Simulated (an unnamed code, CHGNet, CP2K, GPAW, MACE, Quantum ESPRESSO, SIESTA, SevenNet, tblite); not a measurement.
**Forces in the unslipped end of a generalised stacking fault on (110) of a KCl-RbCl solid solution (80 atoms), program by program**

One geometry of the unslipped end of a generalised stacking fault on (110) of a KCl-RbCl solid solution (80 atoms) is solved by several programs and methods. How far do their forces lie from a plane-wave PBE run?

Results are calculated, not measured.

## 1. The cell

The cell holds 80 atoms (13 Rb, 40 Cl and 27 K), with edges of 7.34, 10.38 and 26.05 Å. Recipe: CsCl-type KCl lattice (a = 3.6697 Å, the value set for the mixture), cell with z along [110], 2 x 2 x 5 periods; the third cell vector is tilted by 0.000 of [001] and lengthened by 0.1 Å, so the stacking has no slip; displaced by a Gaussian of 0.01 Å; 13 of 40 K sites given to Rb at random (lattice constant by Vegard's rule between KCl and RbCl). Then every atom was moved at random, 0.03 Å r.m.s. a Cartesian component. The density is 3.00 g/cm³.

## 2. The reference input

Quantum ESPRESSO 7.5: Kohn-Sham DFT, PBE, SSSP efficiency 1.3.0 pseudopotentials, plane waves. Its input, pw.in:

```
&control
  calculation = 'scf'
  pseudo_dir = './pseudo'
  outdir = './tmp'
  disk_io = 'none'
  tprnfor = .true.
  tstress = .true.
/
&system
  ibrav = 0
  nat = 80
  ntyp = 3
  ecutwfc = 45
  ecutrho = 360
  nosym = .true.
  occupations = 'smearing'
  smearing = 'fd'
  degauss = 0.003675
/
&electrons
  conv_thr = 4.0e-07
  electron_maxstep = 100
  mixing_beta = 0.2
  mixing_mode = 'local-TF'
  diagonalization = 'david'
/
ATOMIC_SPECIES
Rb 85.468 Rb.upf
Cl 35.450 Cl.upf
K 39.098 K.upf
CELL_PARAMETERS angstrom
7.33940 0.00000 0.00000
0.00000 10.37948 0.00000
0.00000 0.00000 26.04870
ATOMIC_POSITIONS crystal
Rb 0.00891 0.00144 0.99525
Cl 0.25029 0.00235 0.09832
K 0.49689 0.00234 0.99422
Cl 0.75422 0.99896 0.10024
[... 74 atom lines left out ...]
Rb 0.50573 0.74768 0.89505
Cl 0.75102 0.74888 0.99293
K_POINTS gamma
```

```console
$ OMP_NUM_THREADS=1 mpirun -np 4 pw.x -in pw.in > output.txt
```

Wall time 11 min (4 MPI ranks of Arm Neoverse V1, shared host); peak memory 5.1 GiB.

It converged with an r.m.s. force component of 0.13 eV/Å and a pressure of 5.4 GPa.

Its highest filled and lowest empty levels lie 5.51 eV apart on its k-points.

## 3. The other programs

- CP2K 2026.2: Gaussian basis with GTH pseudopotentials and a plane-wave density; labels give functional, basis (MOLOPT sets; SR short-range, UZH the newer set with its own potentials), grid cutoff/relative cutoff and solver (OT: orbital transformation; TRS4, TC2, SIGN: linear-scaling purification with its sparsity filter), or its built-in tight binding.
- GPAW 26.7.0: PAW with atomic orbitals (LCAO), plane waves or a real-space grid of spacing h.
- MACE: machine-learned potential, published weights.
- Quantum ESPRESSO 7.5: plane waves; labels (QE) give functional, pseudopotential set and cutoffs of waves/density.
- SIESTA 5.4.2: numerical atomic orbitals, whose automatically made sets are far from complete, with PseudoDojo norm-conserving potentials that we converted to its format (checked against plane waves on the same files for H, C, O, Si, Ge and Ca alone); labels give functional, basis size, energy shift and mesh cutoff.
- SevenNet: machine-learned potential, published weights.
- tblite 0.8.0: extended tight binding, driven from Python.

All use the same cell and atoms, and the electronic-structure runs the same k-mesh.

## 4. All runs compared

Differences are against the reference: forces as r.m.s. over components, share as that over the reference's r.m.s. force, slope as the fitted ratio of a run's forces to the reference's.

```
                                                          run  Δ force, r.m.s. (meV/Å)  share (%)  slope  Δ pressure (GPa)  Δ gap (eV)  cores  CPU time  memory (GiB)
                                                    reference                        -          -      -                 -           -      4    44 min           5.1
      CP2K PBE+D3, DZVP-MOLOPT-SR, 600/50 Ry, diagonalisation                     8.12       6.11  1.050            -0.165      0.0093      2         -             -
CP2K PBE, DZVP-MOLOPT-SR, 300/50 Ry, diagonalisation (coarse)                     10.2       7.66  1.073             0.378      0.0093      2         -             -
CP2K PBE, DZVP-MOLOPT-SR, 420/50 Ry, diagonalisation (coarse)                     10.0       7.54  1.072             0.378      0.0093      2         -             -
         CP2K PBE, DZVP-MOLOPT-SR, 600/50 Ry, diagonalisation                     10.0       7.55  1.072             0.377      0.0093      2         -             -
              CP2K PBE, TZV2P-UZH, 600/50 Ry, diagonalisation                     7.81       5.88  1.053             0.287     -0.0149      2         -             -
                                  GPAW PBE, LCAO dzp, h 0.2 Å                     33.0       24.8  1.059                 -      -0.193      1         -             -
            GPAW PBE, LCAO dzp, h 0.2 Å, other mixer settings                     32.9       24.7  1.057                 -      -0.193      1         -             -
                    GPAW PBE, LCAO szp(dzp), h 0.2 Å (coarse)                     68.9       51.9  1.115                 -      -0.452      1         -             -
                                  MACE MPA-0 medium potential                     12.5       9.38  1.047            -0.613           -      1         -             -
                                  QE PBE, gbrv-1.5, 40/200 Ry                     1.90       1.43  0.993            -0.455     -2.0e-4      4    31 min           2.7
                  SIESTA PBE, DZP, shift 0.01 Ry, mesh 300 Ry                     33.0       24.8  0.960            -0.720      -0.154      2         -             -
                                         SevenNet 0 potential                     15.5       11.6  1.076             0.104           -      1         -             -
                                              tblite GFN1-xTB                      164        123  0.831             -4.27           -      1         -             -
```

Rows marked coarse were listed beforehand as settings not expected to be converged; some can still land near the reference.

CPU time is summed over cores on shared hosts, so it is rough.

## 5. What came out

Forces lie from 1.4 % (QE PBE, gbrv-1.5, 40/200 Ry) to 123 % (tblite GFN1-xTB) of the reference's r.m.s. force of 0.13 eV/Å away from it. Other PBE runs on plane waves or a grid: QE PBE, gbrv-1.5, 40/200 Ry 1.4 % of the r.m.s. force; the reference has errors of its own, so differences under a few per cent don't tell which side is nearer the exact PBE result. The PBE runs in local orbitals, coarse settings apart, differ by 5.9 % (CP2K PBE, TZV2P-UZH, 600/50 Ry, diagonalisation) to 25 % (SIESTA PBE, DZP, shift 0.01 Ry, mesh 300 Ry); basis, grid and potentials can all enter. Tight binding differs by 123 % (tblite GFN1-xTB); it is another model, with fitted parameters of its own, and the xTB methods hold dispersion.

Machine-learned potentials differ by 9.4 % (MACE MPA-0 medium potential) to 12 % (SevenNet 0 potential); they were trained on other programs' data. Rows with another functional or a dispersion term differ by 6.1 % (CP2K PBE+D3, DZVP-MOLOPT-SR, 600/50 Ry, diagonalisation), which mixes the change of model with differences of basis and potentials. Runs with settings chosen to be coarse differ by 7.5 % (CP2K PBE, DZVP-MOLOPT-SR, 420/50 Ry, diagonalisation) to 52 % (GPAW PBE, LCAO szp(dzp), h 0.2 Å), their programs' other errors included. From CP2K PBE, DZVP-MOLOPT-SR, 300/50 Ry, diagonalisation to the finer CP2K PBE, DZVP-MOLOPT-SR, 600/50 Ry, diagonalisation the share goes from 7.66 to 7.55 %, so the grid isn't what parts these runs from the reference. Pressures at PBE, coarse settings apart, lie -0.72 to +0.38 GPa from the reference's. Gaps at PBE, coarse settings apart, lie -0.19 to +0.01 eV from the reference's, on k-points that hold the band edges only if these fold onto them.

**Limits.** Periodic xTB results under one method name differ between programs and library versions. The reference's pressure holds the uncorrected Pulay stress of its 45 Ry basis, so small pressure differences may be the reference's own error. Machine-learned potentials mimic data converged in k, so the reference's own k-point error enters their differences. The host structure and its lattice constant were typed by rule, without a check against the phase diagram. The electronic-structure runs sample only Γ, in a cell whose shortest periodic width is 7 Å. The reference's pressure of 5.4 GPa reflects the volume that the recipe set, positions that aren't this level's minimum and the coarse k-sampling. Where levels are smeared, the DFT runs use Fermi–Dirac occupations at 580 K (0.05 eV), and energies are free energies. The atoms were displaced at random, and shares hang on the size of the forces that this gives. The reference's cutoffs and mesh weren't converged further here.

[Logs are printed without paths, hosts, clocks, repeated set-up lines and the standing remarks that a program may print on its own settings, such as how far it seeks lower states.]

[Hosts, paths, dates, database ids (printed as entryN), source tags and the programs' standing remarks are cut or masked in the printed files.]

[Cells were taken only where this reference lay near another plane-wave run.]
